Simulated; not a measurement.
## AgCl (001) on Rh(100): work function and capacitance

Wanted: Δφ, ε and EOT of AgCl (001) on Rh(100).

Calculated with an electronic-structure code; plane-wave DFT, LDA, built-in PAW.

### Step 1. The starting structure

The cell holds 8 atoms: 8 Rh. Its edges and angles: a = 3.924 Å, b = 3.924 Å, c = 23.555 Å, α = 90.0°, β = 90.0°, γ = 90.0°. Vacuum lies along c.

Structure file:

```cif
data_structure
_symmetry_space_group_name_H-M 'P 1'
_symmetry_Int_Tables_number 1
_cell_length_a 3.9244
_cell_length_b 3.9244
_cell_length_c 23.5549
_cell_angle_alpha 90.000
_cell_angle_beta 90.000
_cell_angle_gamma 90.000
_cell_volume 362.78
loop_
_atom_site_label
_atom_site_type_symbol
_atom_site_fract_x
_atom_site_fract_y
_atom_site_fract_z
_atom_site_occupancy
Rh1 Rh 0.00000 0.50000 0.38209 1
Rh2 Rh 0.50000 0.00000 0.38209 1
Rh3 Rh 0.00000 0.00000 0.46070 1
Rh4 Rh 0.50000 0.50000 0.46070 1
Rh5 Rh 0.00000 0.50000 0.53930 1
Rh6 Rh 0.50000 0.00000 0.53930 1
Rh7 Rh 0.00000 0.00000 0.61791 1
Rh8 Rh 0.50000 0.50000 0.61791 1
```

### Step 2. The bare metal

The metal alone, strained to the film's lattice, gives the work function from which the change is counted. The dipole correction removes the false field that a one-sided slab makes across the periodic vacuum, so each face gets a flat vacuum level of its own.

input.yaml reads:

```yaml
crystal:
  lattice:
    - [3.92444264, 0.0, 0.0]
    - [0.0, 3.92444264, 0.0]
    - [0.0, 0.0, 23.5549396411]
  atoms:
    - { symbol: Rh, position: [0.0, 0.5, 0.3820854622] }
    - { symbol: Rh, position: [0.5, 0.0, 0.3820854622] }
    - { symbol: Rh, position: [0.0, 0.0, 0.4606951541] }
    - { symbol: Rh, position: [0.5, 0.5, 0.4606951541] }
    - { symbol: Rh, position: [0.0, 0.5, 0.5393048459] }
    - { symbol: Rh, position: [0.5, 0.0, 0.5393048459] }
    - { symbol: Rh, position: [0.0, 0.0, 0.6179145378] }
    - { symbol: Rh, position: [0.5, 0.5, 0.6179145378] }
kpoints:
  mp_grid: { grid: [10, 10, 1] }
hamiltonian:
  xc: lda
scf:
  occupations: { method: fermi_dirac, width: 0.1 }
  convergence: { dr2_threshold: 1.0e-09 }
efield:
  axis: 3
  dipole_correction: true
  ramp_position: 0.97
  ramp_width: 0.06
relax:
  f_tol: 0.01
  max_steps: 90
  constraints: [{ sites: [0, 1, 2, 3] }]
output:
  write_potential: true
  write_density: true
  volumetric_format: npy
```

Command:

```
> dft run input.yaml --threads 4 --pin off --max-ram 12288MiB --backend cpu --events-out ev --progress --plain --runs-dir out
```

Numbers of over 12 decimals in the logs are rounded to 6 here.

Output:

```text
Engine: dft, aarch64-unknown-linux-gnu
Pseudopotentials: kind: paw
Pseudopotential: Rh, paw, valence charge 17, recommended cutoff 420 eV (normal), Rh.paw
Functional definition: SPW92
  exchange = slater_x
  correlation = pw_c
Crystal: 8 atoms, lattice volume = 362.776 Å³
Basis set: ecut = 420 eV, 7151 PW (Γ)
Bands: 82, of which v1, the nominal top of the filled ones, is band 68 counted from 1 (67 counted from 0)
Symmetry: 16 space group operations
k-points: 21 of 100
Non-local potential: Rh, projectors of the file, l = 0: 3, l = 1: 2, l = 2: 2, l = 3: 1
PAW form: soft (Blöchl's): semilocal exchange-correlation on the pseudo side does not see the compensation charge
PAW frozen core: Rh, regenerated for the run's functional, and the local potential with it (the file was generated under x = pbe(κ = 0.804, μ = 0.219515), c = pbe(β = 0.066725))
PAW one-centre angular grid: Rh, 590 points (default); XC on 64 Gauss nodes
Initial density: superposition of atomic densities (neutral atoms: chi_scale 0, normalization atom), corrected by the library's trained network
Initial wavefunctions: pseudopotential atomic-orbital guess
Functional: x = slater, c = lda
SCF iter   1: F=—  HF=-50222.639738 eV  |F-HF|=—  |Δ(HF+E_count)|=         —  Δρ=8.56e-3  dr2=4.18e-1  ethr=1.77e-3  p=0.000 e·Å  D=5.05e-14 V/Å  ΔV_dip=-0.00 eV  dr2_dipole=9.78e-8  V_vac-E_F(+/−)=4.98/4.98 eV  ⟨swp⟩=8.1  Hψ=7647  notcnv=0  defer=6
efield: sawtooth ramp at fractional position 0.9700 (set: `efield.ramp_position`, or a place that a band, a saddle search or an elastic batch's reference lends), width 0.0600; the density the first Hamiltonian is built on has a dipole p = 0.000 e·Å; the dipole correction subtracts the counter field D = 5.05e-14 V/Å, which shifts the + side's vacuum level by -0.00 eV against the − side's; the planar-averaged density in the ramp window peaks in size at 1.6e-5 e/Å³
preconditioner: auto → LDOS  [metal: Δε(μ)=0.013 eV  Ē_g=4.939 eV  σ=0.100 eV  W_gap=0.03  n_scr=80 (ndim 8)  ℏωp=16.5 eV  f_vac=0.617  D(μ)=16.16/eV (n_scr^D=140)  β→1.0]
SCF iter   2: F=—  HF=-50222.615497 eV  |F-HF|=—  |Δ(HF+E_count)|=   2.42e-2  Δρ=7.29e-3  dr2=1.67e-1  ethr=3.08e-4  p=-0.000 e·Å  D=-3.32e-5 V/Å  ΔV_dip=0.00 eV  dr2_dipole=3.71e-6  V_vac-E_F(+/−)=5.41/5.41 eV  ⟨swp⟩=3.2  Hψ=4156  notcnv=0  defer=23
SCF iter   3: F=—  HF=-50222.580797 eV  |F-HF|=—  |Δ(HF+E_count)|=   3.47e-2  Δρ=1.59e-3  dr2=1.02e-2  ethr=1.23e-4  p=0.000 e·Å  D=1.58e-5 V/Å  ΔV_dip=-0.00 eV  dr2_dipole=3.84e-7  V_vac-E_F(+/−)=5.35/5.35 eV  ⟨swp⟩=2.6  Hψ=3377  notcnv=0  defer=23
SCF iter   4: F=—  HF=-50222.579242 eV  |F-HF|=—  |Δ(HF+E_count)|=   1.56e-3  Δρ=3.60e-4  dr2=2.67e-3  ethr=7.53e-6  p=-0.000 e·Å  D=-3.54e-6 V/Å  ΔV_dip=0.00 eV  dr2_dipole=3.95e-9  V_vac-E_F(+/−)=5.39/5.39 eV  ⟨swp⟩=2.6  Hψ=2980  notcnv=0  defer=23
SCF iter   5: F=—  HF=-50222.578977 eV  |F-HF|=—  |Δ(HF+E_count)|=   2.65e-4  Δρ=1.47e-4  dr2=9.32e-5  ethr=1.97e-6  p=0.000 e·Å  D=1.38e-6 V/Å  ΔV_dip=-0.00 eV  dr2_dipole=7.56e-10  V_vac-E_F(+/−)=5.42/5.42 eV  ⟨swp⟩=2.2  Hψ=2389  notcnv=0  defer=23
SCF iter   6: F=—  HF=-50222.579047 eV  |F-HF|=—  |Δ(HF+E_count)|=   6.93e-5  Δρ=4.57e-5  dr2=5.16e-6  ethr=6.85e-8  p=-0.000 e·Å  D=-7.64e-7 V/Å  ΔV_dip=0.00 eV  dr2_dipole=1.75e-8  V_vac-E_F(+/−)=5.43/5.43 eV  ⟨swp⟩=2.2  Hψ=2630  notcnv=0  defer=23
SCF iter   7: F=—  HF=-50222.579599 eV  |F-HF|=—  |Δ(HF+E_count)|=   5.52e-4  Δρ=1.41e-5  dr2=1.00e-6  ethr=3.80e-9  p=0.000 e·Å  D=1.08e-6 V/Å  ΔV_dip=-0.00 eV  dr2_dipole=5.24e-11  V_vac-E_F(+/−)=5.43/5.43 eV  ⟨swp⟩=2.6  Hψ=3231  notcnv=0  defer=23
SCF iter   8: F=—  HF=-50222.579599 eV  |F-HF|=—  |Δ(HF+E_count)|=   2.41e-7  Δρ=6.38e-6  dr2=2.09e-7  ethr=7.36e-10  p=-0.000 e·Å  D=-7.17e-7 V/Å  ΔV_dip=0.00 eV  dr2_dipole=8.82e-11  V_vac-E_F(+/−)=5.43/5.43 eV  ⟨swp⟩=2.6  Hψ=2946  notcnv=0  defer=23
SCF iter   9: F=—  HF=-50222.579599 eV  |F-HF|=—  |Δ(HF+E_count)|=   1.26e-7  Δρ=2.49e-6  dr2=3.57e-8  ethr=1.54e-10  p=0.000 e·Å  D=2.47e-7 V/Å  ΔV_dip=-0.00 eV  dr2_dipole=5.49e-12  V_vac-E_F(+/−)=5.43/5.43 eV  ⟨swp⟩=2.1  Hψ=2508  notcnv=0  defer=23
SCF iter  10: F=-50222.579599 eV  HF=-50222.579599 eV  |F-HF|=1.22e-8  |Δ(HF+E_count)|=   1.45e-8  Δρ=7.58e-7  dr2=7.13e-10  ethr=1.00e-12  p=-0.000 e·Å  D=-7.05e-8 V/Å  ΔV_dip=0.00 eV  dr2_dipole=4.29e-13  V_vac-E_F(+/−)=5.43/5.43 eV  ⟨swp⟩=8.0  Hψ=12442  notcnv=0
SCF 1 converged in 10 iterations: F = -50222.579599 eV  dr2 = 7.13e-10
  greatest PAW one-centre occupation: 1.000 electrons in one spin orbital (limit 2), on the Rh atom at site 3 (counted from 0), in its partial waves of l = 0
relax step   1: F+E_penalty+E_count = -50222.57959908 eV  Δ(F+E_penalty+E_count) = +0.000e0 eV  max|allowed force component| = 1.169e0 eV/Å  Δτ_max = 0.0000 Å  (10 SCF iters, accepted)
Initial density: handed on by an earlier stage of this run
Initial wavefunctions: those handed on with the density
SCF iter   1: F=—  HF=-50222.947792 eV  |F-HF|=—  |Δ(HF+E_count)|=         —  Δρ=1.98e-2  dr2=7.93e0  ethr=3.10e-3  p=-0.000 e·Å  D=-2.12e-6 V/Å  ΔV_dip=0.00 eV  dr2_dipole=2.06e0  V_vac-E_F(+/−)=5.39/5.39 eV  ⟨swp⟩=5.3  Hψ=4356  notcnv=0  defer=4
efield: sawtooth ramp at fractional position 0.9700 (set: `efield.ramp_position`, or a place that a band, a saddle search or an elastic batch's reference lends), width 0.0600; the density the first Hamiltonian is built on has a dipole p = -0.000 e·Å; the dipole correction subtracts the counter field D = -2.12e-6 V/Å, which shifts the + side's vacuum level by +0.00 eV against the − side's; the planar-averaged density in the ramp window peaks in size at 1.1e-5 e/Å³
preconditioner: auto → LDOS  [metal: Δε(μ)=0.007 eV  Ē_g=5.152 eV  σ=0.100 eV  W_gap=0.02  n_scr=80 (ndim 8)  ℏωp=16.5 eV  f_vac=0.624  D(μ)=16.40/eV (n_scr^D=140)  β→1.0]
SCF iter   2: F=—  HF=-50222.838410 eV  |F-HF|=—  |Δ(HF+E_count)|=   1.09e-1  Δρ=7.82e-3  dr2=4.60e-1  ethr=3.10e-3  p=-0.007 e·Å  D=-3.69e-3 V/Å  ΔV_dip=0.09 eV  dr2_dipole=1.05e-1  V_vac-E_F(+/−)=5.55/5.46 eV  ⟨swp⟩=2.0  Hψ=2301  notcnv=0  defer=24
SCF iter   3: F=—  HF=-50222.800888 eV  |F-HF|=—  |Δ(HF+E_count)|=   3.75e-2  Δρ=4.84e-3  dr2=7.89e-2  ethr=3.38e-4  p=0.005 e·Å  D=2.29e-3 V/Å  ΔV_dip=-0.05 eV  dr2_dipole=9.42e-5  V_vac-E_F(+/−)=5.39/5.44 eV  ⟨swp⟩=2.2  Hψ=2983  notcnv=0  defer=25
SCF iter   4: F=—  HF=-50222.786267 eV  |F-HF|=—  |Δ(HF+E_count)|=   1.46e-2  Δρ=9.30e-4  dr2=7.14e-3  ethr=5.80e-5  p=-0.001 e·Å  D=-7.23e-4 V/Å  ΔV_dip=0.02 eV  dr2_dipole=1.11e-5  V_vac-E_F(+/−)=5.47/5.45 eV  ⟨swp⟩=2.1  Hψ=2562  notcnv=0  defer=25
[...]
SCF iter   7: F=—  HF=-50222.791387 eV  |F-HF|=—  |Δ(HF+E_count)|=   9.32e-7  Δρ=2.66e-6  dr2=4.27e-8  ethr=3.74e-10  p=-0.002 e·Å  D=-1.14e-3 V/Å  ΔV_dip=0.03 eV  dr2_dipole=9.22e-10  V_vac-E_F(+/−)=5.47/5.44 eV  ⟨swp⟩=2.0  Hψ=2300  notcnv=0  defer=25
SCF iter   8: F=—  HF=-50222.791387 eV  |F-HF|=—  |Δ(HF+E_count)|=   1.93e-7  Δρ=9.22e-7  dr2=6.13e-9  ethr=3.14e-11  p=-0.002 e·Å  D=-1.14e-3 V/Å  ΔV_dip=0.03 eV  dr2_dipole=9.28e-10  V_vac-E_F(+/−)=5.47/5.44 eV  ⟨swp⟩=2.1  Hψ=2466  notcnv=0  defer=25
SCF iter   9: F=—  HF=-50222.791387 eV  |F-HF|=—  |Δ(HF+E_count)|=   4.50e-8  Δρ=4.39e-7  dr2=1.88e-9  ethr=1.00e-12  p=-0.002 e·Å  D=-1.14e-3 V/Å  ΔV_dip=0.03 eV  dr2_dipole=1.29e-10  V_vac-E_F(+/−)=5.47/5.44 eV  ⟨swp⟩=9.0  Hψ=11148  notcnv=0
SCF iter  10: F=-50222.791387 eV  HF=-50222.791387 eV  |F-HF|=4.37e-10  |Δ(HF+E_count)|=   4.98e-9  Δρ=1.81e-7  dr2=1.80e-10  ethr=1.00e-12  p=-0.002 e·Å  D=-1.14e-3 V/Å  ΔV_dip=0.03 eV  dr2_dipole=8.99e-12  V_vac-E_F(+/−)=5.47/5.44 eV  ⟨swp⟩=7.8  Hψ=9650  notcnv=0
SCF 3 converged in 10 iterations: F = -50222.791387 eV  dr2 = 1.80e-10
relax step   3: F+E_penalty+E_count = -50222.79138694 eV  Δ(F+E_penalty+E_count) = -4.049e-3 eV  max|allowed force component| = 1.168e-2 eV/Å  Δτ_max = 0.0105 Å  (10 SCF iters, accepted)
SCF iter   1: F=—  HF=-50222.790857 eV  |F-HF|=—  |Δ(HF+E_count)|=         —  Δρ=6.83e-5  dr2=6.32e-6  ethr=4.29e-7  p=-0.002 e·Å  D=-1.14e-3 V/Å  ΔV_dip=0.03 eV  dr2_dipole=3.41e-7  V_vac-E_F(+/−)=5.47/5.44 eV  ⟨swp⟩=2.0  Hψ=2808  notcnv=0  defer=25
efield: sawtooth ramp at fractional position 0.9700 (set: `efield.ramp_position`, or a place that a band, a saddle search or an elastic batch's reference lends), width 0.0600; the density the first Hamiltonian is built on has a dipole p = -0.002 e·Å; the dipole correction subtracts the counter field D = -1.14e-3 V/Å, which shifts the + side's vacuum level by +0.03 eV against the − side's; the planar-averaged density in the ramp window peaks in size at 1.4e-5 e/Å³
preconditioner: auto → LDOS  [metal: Δε(μ)=0.003 eV  Ē_g=5.182 eV  σ=0.100 eV  W_gap=0.01  n_scr=80 (ndim 8)  ℏωp=16.5 eV  f_vac=0.624  D(μ)=16.25/eV (n_scr^D=140)  β→1.0]
SCF iter   2: F=—  HF=-50222.791397 eV  |F-HF|=—  |Δ(HF+E_count)|=   5.41e-4  Δρ=2.59e-5  dr2=3.96e-6  ethr=4.65e-9  p=-0.002 e·Å  D=-1.13e-3 V/Å  ΔV_dip=0.03 eV  dr2_dipole=7.68e-7  V_vac-E_F(+/−)=5.47/5.44 eV  ⟨swp⟩=3.0  Hψ=3897  notcnv=0  defer=25
SCF iter   3: F=—  HF=-50222.791397 eV  |F-HF|=—  |Δ(HF+E_count)|=   2.63e-7  Δρ=7.78e-6  dr2=2.45e-7  ethr=2.91e-9  p=-0.002 e·Å  D=-1.12e-3 V/Å  ΔV_dip=0.03 eV  dr2_dipole=1.99e-9  V_vac-E_F(+/−)=5.47/5.44 eV  ⟨swp⟩=2.0  Hψ=2582  notcnv=0  defer=25
SCF iter   4: F=—  HF=-50222.791397 eV  |F-HF|=—  |Δ(HF+E_count)|=   5.40e-8  Δρ=3.13e-6  dr2=1.00e-7  ethr=1.80e-10  p=-0.002 e·Å  D=-1.12e-3 V/Å  ΔV_dip=0.03 eV  dr2_dipole=1.11e-8  V_vac-E_F(+/−)=5.47/5.44 eV  ⟨swp⟩=3.0  Hψ=3597  notcnv=0  defer=25
SCF iter   5: F=—  HF=-50222.791397 eV  |F-HF|=—  |Δ(HF+E_count)|=   1.50e-8  Δρ=1.59e-6  dr2=3.22e-8  ethr=7.37e-11  p=-0.002 e·Å  D=-1.12e-3 V/Å  ΔV_dip=0.03 eV  dr2_dipole=7.04e-9  V_vac-E_F(+/−)=5.47/5.44 eV  ⟨swp⟩=1.9  Hψ=2151  notcnv=0  defer=25
SCF iter   6: F=—  HF=-50222.791397 eV  |F-HF|=—  |Δ(HF+E_count)|=   1.01e-8  Δρ=4.37e-7  dr2=1.63e-9  ethr=2.37e-11  p=-0.002 e·Å  D=-1.12e-3 V/Å  ΔV_dip=0.03 eV  dr2_dipole=2.61e-10  V_vac-E_F(+/−)=5.47/5.44 eV  ⟨swp⟩=1.5  Hψ=1950  notcnv=0  defer=25
SCF iter   7: F=-50222.791397 eV  HF=-50222.791397 eV  |F-HF|=3.78e-10  |Δ(HF+E_count)|=   2.11e-9  Δρ=1.16e-7  dr2=7.39e-11  ethr=1.00e-12  p=-0.002 e·Å  D=-1.12e-3 V/Å  ΔV_dip=0.03 eV  dr2_dipole=3.22e-12  V_vac-E_F(+/−)=5.47/5.44 eV  ⟨swp⟩=8.5  Hψ=10614  notcnv=0
SCF 4 converged in 7 iterations: F = -50222.791397 eV  dr2 = 7.39e-11
relax step   4: F+E_penalty+E_count = -50222.79139724 eV  Δ(F+E_penalty+E_count) = -1.030e-5 eV  max|allowed force component| = 1.408e-4 eV/Å  Δτ_max = 0.0009 Å  (7 SCF iters, accepted)
NSCF: frozen V_eff on 21 k-points
the band table was solved once a step of the walk had ended and its energy, with any forces and stress, was formed, with the checks that follow a solve (8289 applications of the Hamiltonian). They found nothing against the state; the energy, forces and stress were not computed again (output.eigenvalues in the input reference)
WARN: The output density's exchange-correlation potential varies sharply where the density is thin. Do not read a vacuum level from v_tot or v_xc, or from such a field of the output density. On a cell that repeats whose density bears no net charge and no dipole along the vacuum's axis use v_es (v_loc + v_h of the components); under efield.dipole_correction with no amplitude use v_es + v_field, which holds any externa [...]
SCF converged after 7 iterations
Free energy (F): -50222.791397 eV
Harris-Foulkes:  -50222.791397 eV  (|F-HF|=3.78e-10)
Internal energy: -50222.267648 eV  (E = F + TS)
E sigma→0 (E₀):  -50222.529523 eV
Entropy (-TS):   -0.523749 eV (-65.469 meV/atom)
Fermi energy:    2.889480 eV
Dipole field:    D = -0.001119 V/Å  (p = -0.002244 e·Å, saw-weighted, corrected)
Work function:   Φ+ = 5.4686 eV   Φ− = 5.4423 eV
Levels:          The Fermi level and band energies are counted from a zero that moves with the ramp; work functions are not
--- Per-component energies (eV) ---
  E_band       = -3270.550947
  E_kinetic    = 4573.872313
  E_local      = -222631.094629  (includes V_loc(G=0)·N_el)
  E_nonlocal   = 2893.035553
  E_hartree    = 108150.715024
  E_xc         = -1753.001136
  E_vxc        = -2209.660500  (∫ρ·V_xc dr)
  E_paw        = -27714.323000  (= ΣΔE_a)
  E_vpaw       = -2198.131218  (= ΣTr[D̂ρ^β])
  E_aug_tail   = 0.006070  (compensation charges beyond the density's cutoff)
  E_efield     = 0.000001  (sawtooth field / dipole correction)
  E_vefield    = -0.008841  (∫n·V_field dr)
  E_ewald      = 86253.542298
  E_core_change = 4.979857  (= ΣΔE_core)
  E_smearing   = -0.523749  (= −TS)
  E_closure    = -0.000000  (closes the sum)
  Σ components = -50222.791397   (vs F -50222.791397, Δ=0.00e0)
--- Forces (eV/Å), atoms counted from 1 ---
  atom   1  Rh     0.00000000     0.00000000     1.08654951
  atom   2  Rh     0.00000000     0.00000000     1.08654951
  atom   3  Rh    -0.00000000     0.00000000    -1.08683366
  atom   4  Rh    -0.00000000     0.00000000    -1.08683366
  atom   5  Rh    -0.00000000     0.00000000     0.00012248
  atom   6  Rh    -0.00000000     0.00000000     0.00012248
  atom   7  Rh     0.00000000    -0.00000000     0.00014075
  atom   8  Rh     0.00000000    -0.00000000     0.00014075
  max |Σ_I F_I| component: 4.18e-5 eV/Å
--- Band table (eV; the first three rows and the last of 21) ---
  k-point 0: bands = [... 64 lower, 3.0967, 3.1928, 3.2113, 3.2178, 3.3665, 3.5039, 3.5492, 3.6383, ... 10 higher]
  k-point 1: bands = [... 64 lower, 2.9897, 3.0275, 3.0964, 3.1754, 3.1879, 3.3916, 3.4221, 3.4518, ... 10 higher]
  k-point 2: bands = [... 64 lower, 2.6780, 2.7163, 2.7380, 2.8200, 3.0845, 3.0853, 3.1508, 3.4590, ... 10 higher]
  k-point 20: bands = [... 64 lower, 2.6121, 2.6121, 2.7143, 2.7143, 3.5324, 3.5324, 3.5570, 3.5570, ... 10 higher]
--- Relaxed structure (4 steps of the walk, 4 accepted, 0 SCFs on fresh bases) ---
  F+E_penalty+E_count = -50222.79139724 eV   max|allowed force component| = 1.408e-4 eV/Å
  atoms:
    - { symbol: Rh, position: [0.0, 0.500000, 0.3820854622] }
    - { symbol: Rh, position: [0.500000, 0.0, 0.3820854622] }
    - { symbol: Rh, position: [0.0, 0.0, 0.460695] }
    - { symbol: Rh, position: [0.500000, 0.500000, 0.460695] }
    - { symbol: Rh, position: [0, 0.500000, 0.537525] }
    - { symbol: Rh, position: [0.500000, 0.0, 0.537525] }
    - { symbol: Rh, position: [0, 0, 0.609829] }
    - { symbol: Rh, position: [0.500000, 0.500000, 0.609829] }
```

Run time: 76 s. Hardware: 4 threads of Arm Neoverse V1, shared host; peak memory 1.1 GiB.

Step by step:

| step | energy less that of the first step (eV) | largest force component (eV/Å) |
| --- | --- | --- |
| 1 | 0.0000 | 1.1690 |
| 2 | -0.2077 | 0.2207 |
| 3 | -0.2118 | 0.0117 |
| 4 | -0.2118 | 0.0001 |

Forces are held to the 16 operations that the run works with; a distortion that breaks them can't arise in this run.

The atoms that moved most (Å):

| atom | dx | dy | dz | length |
| --- | --- | --- | --- | --- |
| Rh7 | 0.000 | 0.000 | -0.190 | 0.190 |
| Rh8 | 0.000 | 0.000 | -0.190 | 0.190 |
| Rh5 | 0.000 | 0.000 | -0.042 | 0.042 |
| Rh6 | 0.000 | 0.000 | -0.042 | 0.042 |

Numbers from this step:

```yaml
energy_at_zero_smearing: -50222.5295 eV
work_function_upper_face: 5.469 eV
work_function_lower_face: 5.442 eV
dipole_along_the_normal: -0.002244 e·Å
step_between_the_vacuum_levels: 0.02636 eV
```

Running mean over 1.852 and then 2.775 Å of the planar mean; the ramp of the sawtooth is left out. Table of electron's electrostatic potential energy less the Fermi level by z:

| z (Å) | electron's electrostatic potential energy less the Fermi level (eV) |
| --- | --- |
| 3 | 5.44 |
| 4 | 5.44 |
| 5 | 5.43 |
| 6 | 5.20 |
| 7 | 2.71 |
| 8 | -3.06 |
| 9 | -8.92 |
| 10 | -11.9 |
| 11 | -12.5 |
| 12 | -12.9 |
| 13 | -13.2 |
| 14 | -11.5 |
| 15 | -5.73 |
| 16 | 0.750 |
| 17 | 4.79 |
| 18 | 5.42 |
| 19 | 5.47 |
| 20 | 5.47 |

The relaxation took 4 steps and lowered the energy by 0.21 eV; the largest force on the free atoms ends at 1.4e-4 eV/Å.

The work function of the upper face is 5.47 eV.

[end of part 1 of 5]

[Logs are printed without paths, hosts, clocks, repeated set-up lines and the standing remarks that a program may print on its own settings, such as how far it seeks lower states.]

[Hosts, paths, dates, database ids (printed as entryN), source tags and the programs' standing remarks are cut or masked in the printed files.]

[Maps of the electrostatic potential energy from the program leave out the sawtooth potential of an applied field or a dipole correction, so their vacuum need not be flat; planar profiles and work functions include it.]
